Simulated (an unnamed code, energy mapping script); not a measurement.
## LiCoSe2 in the alpha-NaFeO2 structure: energy mapping under PBE+U (0.88 eV)

Aim: the exchange couplings of LiCoSe2 in the alpha-NaFeO2 structure from the energies of a few collinear orders, and the ordering temperature that they give.

Main program and level: unnamed code; PBE with U = 0.88 eV on Co d, ortho-atomic projectors; plane waves, U on orthogonalised atomic orbitals unless named otherwise, collinear spin, no spin–orbit coupling.

Most raw output is cut from this account.

### Step 1. The structure

Symmetry: R-3m, No. 166, trigonal system. The conventional cell has a = 3.690 Å, b = 3.690 Å, c = 17.834 Å, α = 90.00°, β = 90.00°, γ = 120.00°. Li has 6 Se at 2.64 Å nearest. Nearest to Co lie 6 Se at 2.55 Å. Nearest to Se lie 3 Co at 2.55 Å and 3 Li at 2.64 Å. alpha-NaFeO2 prototype, lattice guessed from radii. Farther neighbours and most contacts between anions are not listed.

This cell was built for the study (alpha-NaFeO2 prototype, lattice guessed from radii), not taken from an experiment; the compound need not form in this structure.

The cell was relaxed beforehand in the unnamed code under PBEsol with U = 3.5 eV on Co d, ortho-atomic projectors, D3(BJ) dispersion, from parallel moments.

The U corrects the self-interaction that lets semilocal functionals spread d and f electrons too far. Its value here is typed, not computed.

### Step 2. Probe run

One run in the crystal's own cell, under PBE with U = 2.8 eV on Co d, ortho-atomic projectors, shows which elements keep a moment. Transition or f elements with 0.3 μB or more enter the spin model; moments induced on other atoms do not.

input.yaml reads:

```yaml
crystal:
  lattice:
    - [1.844920076, 1.065165103, 5.94475549]
    - [-1.844920076, 1.065165103, 5.94475549]
    - [0.0, -2.130330205, 5.94475549]
  atoms:
    - { symbol: Li, position: [0.0, 0.0, 0.0] }
    - { symbol: Co, position: [0.5, 0.5, 0.5], spin: 3.0 }
    - { symbol: Se, position: [0.24545844, 0.24545844, 0.24545844] }
    - { symbol: Se, position: [0.75454156, 0.75454156, 0.75454156] }
magnetization:
  spin_polarized: true
kpoints:
  mp_grid: { grid: [8, 8, 8] }
hamiltonian:
  xc: pbe
  hubbard:
    sites: [{ species: Co, l: d, u_eff: 2.8 }]
    projectors: ortho-atomic
scf:
  occupations: { method: fermi_dirac, width: 0.05 }
output:
  eigenvalues: true
```

Started as:

```
$ dft run input.yaml --threads 4 --pin off --max-ram 8192MiB --backend cpu --events-out ev --progress --plain --runs-dir out
```

Elapsed: 63 s, on 4 threads of Arm Neoverse V2, shared host; peak memory 1.9 GiB; 4 min of CPU time.

Spin moment in the sphere by atom:

| atom | spin moment in the sphere (μB) |
| --- | --- |
| Li1 | 0.02 |
| Co2 | 2.18 |
| Se3 | -0.09 |
| Se4 | -0.09 |

The run ends ferromagnetic; Co carries the moments.

### Step 3. One set of occupation matrices for all orders

A corrected shell can settle in several orbital fillings. One parallel run, with an occupation width a fifth wider than the orders use, therefore is to supply the occupation matrices. All orders start from them.

input.yaml, the sections that differ from step 2:

```yaml
kpoints:
  mp_grid: { grid: [10, 10, 10] }
hamiltonian:
  xc: pbe
  hubbard:
    sites: [{ species: Co, l: d, u_eff: 0.88 }]
    projectors: ortho-atomic
scf:
  occupations: { method: fermi_dirac, width: 0.06 }
# crystal, magnetization, output: as in step 2
```

It took 2.1 min on 4 threads; peak memory 2.3 GiB.

Read from the output:

```yaml
final_state: non-magnetic
electrons_in_the_corrected_shells: 7.837 e
largest_moment: 0 μB
```

### Step 4. Run 1 (parallel; cell A, 8 atoms)

Each cell gets its own parallel run on the same mesh, so that most of the mesh error cancels in the differences.

input.yaml reads:

```yaml
crystal:
  lattice:
    - [3.689840152, 0.0, 0.0]
    - [-1.844920076, 1.065165103, 5.94475549]
    - [0.0, -6.390990616, 0.0]
  atoms:
    - { symbol: Li, position: [0.5, 0.0, 0.5] }
    - { symbol: Li, position: [0.0, 0.0, 0.0] }
    - { symbol: Co, position: [0.25, 0.5, 0.75], spin: 3.0 }
    - { symbol: Co, position: [0.75, 0.5, 0.25], spin: 3.0 }
    - { symbol: Se, position: [0.86818766, 0.73637532, 0.62272922] }
    - { symbol: Se, position: [0.36818766, 0.73637532, 0.12272922] }
    - { symbol: Se, position: [0.63181234, 0.26362468, 0.87727078] }
    - { symbol: Se, position: [0.13181234, 0.26362468, 0.37727078] }
magnetization:
  spin_polarized: true
kpoints:
  mp_grid: { grid: [9, 9, 5] }
hamiltonian:
  xc: pbe
  hubbard:
    sites:
      - { species: Co, l: d, u_eff: 0.88 }
      - { site: 2, l: d, u_eff: 0.88, starting_ns: [{ spin: up, occupation_matrix: co2_major }, { spin: down, occupation_matrix: co2_minor }] }
      - { site: 3, l: d, u_eff: 0.88, starting_ns: [{ spin: up, occupation_matrix: co2_major }, { spin: down, occupation_matrix: co2_minor }] }
    projectors: ortho-atomic
    occupation_matrices:
      co2_major:
        matrix:
          - [0.973, 0.0, 0.0, 0.0, 0.0]
          - [0.0, 0.649, 0.0, 0.0, 0.221]
          - [0.0, 0.0, 0.649, 0.221, 0.0]
          - [0.0, 0.0, 0.221, 0.823, 0.0]
          - [0.0, 0.221, 0.0, 0.0, 0.823]
      co2_minor:
        matrix:
          - [0.973, 0.0, 0.0, 0.0, 0.0]
          - [0.0, 0.649, 0.0, 0.0, 0.221]
          - [0.0, 0.0, 0.649, 0.221, 0.0]
          - [0.0, 0.0, 0.221, 0.823, 0.0]
          - [0.0, 0.221, 0.0, 0.0, 0.823]
scf:
  occupations: { method: fermi_dirac, width: 0.05 }
output:
  eigenvalues: true
  write_density: true
  write_potential: true
  elf: true
  volumetric_format: npy
```

The job ended after 91 s (4 threads; peak memory 1.8 GiB).

No atom keeps a moment above 0.05 μB.

The run ends non-magnetic, not as typed: a moment turned or collapsed in the SCF or in the program's search for a lower state.

ELF in the ac plane at fractional y = 0.000, with atoms of Li within 0.2 Å of it. It is the smooth field of the valence electrons, not physical close to the nuclei.

Ten even steps from '_' (0.12 × 1e-1) to '@' (9.88 × 1e-1), each cell a mean:
```
@@%%::____........______--%%
++--____....::::::..______--
________..::------::..______
________..::--==--::..______
....____..::------::..__....
::::..__....::::::........::
----....__..........__..::--
==--::..______________..::--
----::..______________..::--
::::..______::--..____..::::
......____--%%@@##..____....
__________++@@@@@@--________
......____--@@@@%%::____....
::::..______==++--____....::
----::..______________..::--
==--::..______________..::--
----::..__........____..::--
::::..__....::::::..__....::
......__..::------....__....
________..::--==--::..______
________..::------::..______
--..____....::::::..______::
@@##..____..........____--%%
@@@@--__________________++@@
```
Columns run along a (3.7 Å), rows up along c (6.4 Å). Atoms in or near the plane, at fractional coordinates: Li at (0.50, 0.50), Li at (0.00, 0.00).

### Step 5. Run 2 (parallel; cell B, 8 atoms)

A new cell needs its own zero of energy.

This run holds the same structure in another cell (α 99.7 → 109.7°, γ 107.0 → 90.0°).

input.yaml, the sections that differ from step 4:

```yaml
crystal:
  lattice:
    - [1.844920076, -3.195495308, 0.0]
    - [1.844920076, 1.065165103, 5.94475549]
    - [-5.534760228, -3.195495308, 0.0]
  atoms:
    - { symbol: Li, position: [0.5, 0.0, 0.5] }
    - { symbol: Li, position: [0.0, 0.0, 0.0] }
    - { symbol: Co, position: [0.5, 0.5, 0.0], spin: 3.0 }
    - { symbol: Co, position: [0.0, 0.5, 0.5], spin: 3.0 }
    - { symbol: Se, position: [0.5, 0.73637532, 0.74545844] }
    - { symbol: Se, position: [0.0, 0.73637532, 0.24545844] }
    - { symbol: Se, position: [0.5, 0.26362468, 0.25454156] }
    - { symbol: Se, position: [0.0, 0.26362468, 0.75454156] }
kpoints:
  mp_grid: { grid: [9, 6, 5] }
output:
  eigenvalues: true
# magnetization, hamiltonian, scf: as in step 4
```

Wall time 67 s (4 threads); peak memory 1.4 GiB.

No atom keeps a moment above 0.05 μB.

The run ends non-magnetic, not as typed: a moment turned or collapsed in the SCF or in the program's search for a lower state.

### Step 6. Order 3: parallel, cell C of 8 atoms

The parallel order again, as the reference for this cell.

This run holds the same structure in another cell (b 6.315 → 3.690 Å, c 6.391 → 12.079 Å, α 109.7 → 81.2°, β 90.0 → 81.2°, γ 90.0 → 60.0°).

input.yaml, the sections that differ from step 5:

```yaml
crystal:
  lattice:
    - [1.844920076, -3.195495308, 0.0]
    - [3.689840152, 0.0, 0.0]
    - [1.844920076, -1.065165102, 11.88951098]
  atoms:
    - { symbol: Li, position: [0.0, 0.0, 0.0] }
    - { symbol: Li, position: [0.5, 0.5, 0.5] }
    - { symbol: Co, position: [0.75, 0.75, 0.75], spin: 3.0 }
    - { symbol: Co, position: [0.25, 0.25, 0.25], spin: 3.0 }
    - { symbol: Se, position: [0.87727078, 0.87727078, 0.36818766] }
    - { symbol: Se, position: [0.37727078, 0.37727078, 0.86818766] }
    - { symbol: Se, position: [0.62272922, 0.62272922, 0.13181234] }
    - { symbol: Se, position: [0.12272922, 0.12272922, 0.63181234] }
kpoints:
  mp_grid: { grid: [10, 10, 10] }
# magnetization, hamiltonian, scf, output: as in step 5
```

It took 77 s on 4 threads; peak memory 1.8 GiB; 5 min of CPU time.

The run ends non-magnetic, not as typed: a moment turned or collapsed in the SCF or in the program's search for a lower state.

### Step 7. Run 4 (parallel; cell D, 12 atoms)

input.yaml reads:

```yaml
crystal:
  lattice:
    - [-3.689840152, 0.0, 0.0]
    - [-1.844920076, 1.065165103, 5.94475549]
    - [-1.844920076, 9.586485924, 0.0]
  atoms:
    - { symbol: Li, position: [0.0, 0.0, 0.0] }
    - { symbol: Li, position: [0.333333333, 0.0, 0.333333333] }
    - { symbol: Li, position: [0.666666667, 0.0, 0.666666667] }
    - { symbol: Co, position: [0.333333333, 0.5, 0.833333333], spin: 3.0 }
    - { symbol: Co, position: [0.666666667, 0.5, 0.166666667], spin: 3.0 }
    - { symbol: Co, position: [0.0, 0.5, 0.5], spin: 3.0 }
    - { symbol: Se, position: [0.67272208, 0.73637532, 0.91818052] }
    - { symbol: Se, position: [0.006055413, 0.73637532, 0.251513853] }
    - { symbol: Se, position: [0.339388747, 0.73637532, 0.584847187] }
    - { symbol: Se, position: [0.993944587, 0.26362468, 0.748486147] }
    - { symbol: Se, position: [0.32727792, 0.26362468, 0.08181948] }
    - { symbol: Se, position: [0.660611253, 0.26362468, 0.415152813] }
magnetization:
  spin_polarized: true
kpoints:
  mp_grid: { grid: [9, 9, 9] }
hamiltonian:
  xc: pbe
  hubbard:
    sites:
      - { species: Co, l: d, u_eff: 0.88 }
      - { site: 3, l: d, u_eff: 0.88, starting_ns: [{ spin: up, occupation_matrix: co2_major }, { spin: down, occupation_matrix: co2_minor }] }
      - { site: 4, l: d, u_eff: 0.88, starting_ns: [{ spin: up, occupation_matrix: co2_major }, { spin: down, occupation_matrix: co2_minor }] }
      - { site: 5, l: d, u_eff: 0.88, starting_ns: [{ spin: up, occupation_matrix: co2_major }, { spin: down, occupation_matrix: co2_minor }] }
    projectors: ortho-atomic
    occupation_matrices:
      co2_major:
        matrix:
          - [0.973, 0.0, 0.0, 0.0, 0.0]
          - [0.0, 0.649, 0.0, 0.0, 0.221]
          - [0.0, 0.0, 0.649, 0.221, 0.0]
          - [0.0, 0.0, 0.221, 0.823, 0.0]
          - [0.0, 0.221, 0.0, 0.0, 0.823]
      co2_minor:
        matrix:
          - [0.973, 0.0, 0.0, 0.0, 0.0]
          - [0.0, 0.649, 0.0, 0.0, 0.221]
          - [0.0, 0.0, 0.649, 0.221, 0.0]
          - [0.0, 0.0, 0.221, 0.823, 0.0]
          - [0.0, 0.221, 0.0, 0.0, 0.823]
scf:
  occupations: { method: fermi_dirac, width: 0.05 }
output:
  eigenvalues: true
```

Run time: 5.3 min. Hardware: 4 threads; peak memory 5.7 GiB; 21 min of CPU time.

The run ends non-magnetic, not as typed: a moment turned or collapsed in the SCF or in the program's search for a lower state.

### Step 8. Mapping onto a Heisenberg model

Each energy difference is a sum of couplings weighted by the pairs that the order reverses. A few near shells are fitted to the differences by least squares. Energies are those extrapolated to zero occupation width, not the free energies F.

Energies from the parallel order of the same cell:

| order | atoms | energy (meV a magnetic atom) | moments (μB) | moments kept as typed |
| --- | --- | --- | --- | --- |
| parallel in cell A (typed; ended non-magnetic) | 8 | - | 0.00 | no |
| parallel in cell B (typed; ended non-magnetic) | 8 | - | 0.00 | no |
| parallel in cell C (typed; ended non-magnetic) | 8 | - | 0.00 | no |
| parallel in cell D (typed; ended non-magnetic) | 12 | - | 0.00 | no |

No pair of orders in one cell converged with its signs kept, so no coupling can be fitted.

### Step 9. Results

* couplings: not obtained

What this shows: Only parallel starts were run, since none kept its moments as typed; they end non-magnetic.

[Logs and program files are shortened in this print: banners, set-up blocks, solver, clock and traceback lines can be left out without a mark of their own.]

[Logs are printed without paths, hosts, clocks, repeated set-up lines and the standing remarks that a program may print on its own settings, such as how far it seeks lower states.]

[Hosts, paths, dates, database ids (printed as entryN), source tags and the programs' standing remarks are cut or masked in the printed files.]

[Where a cell is said to come from a database of computed structures, the database is the Materials Project.]
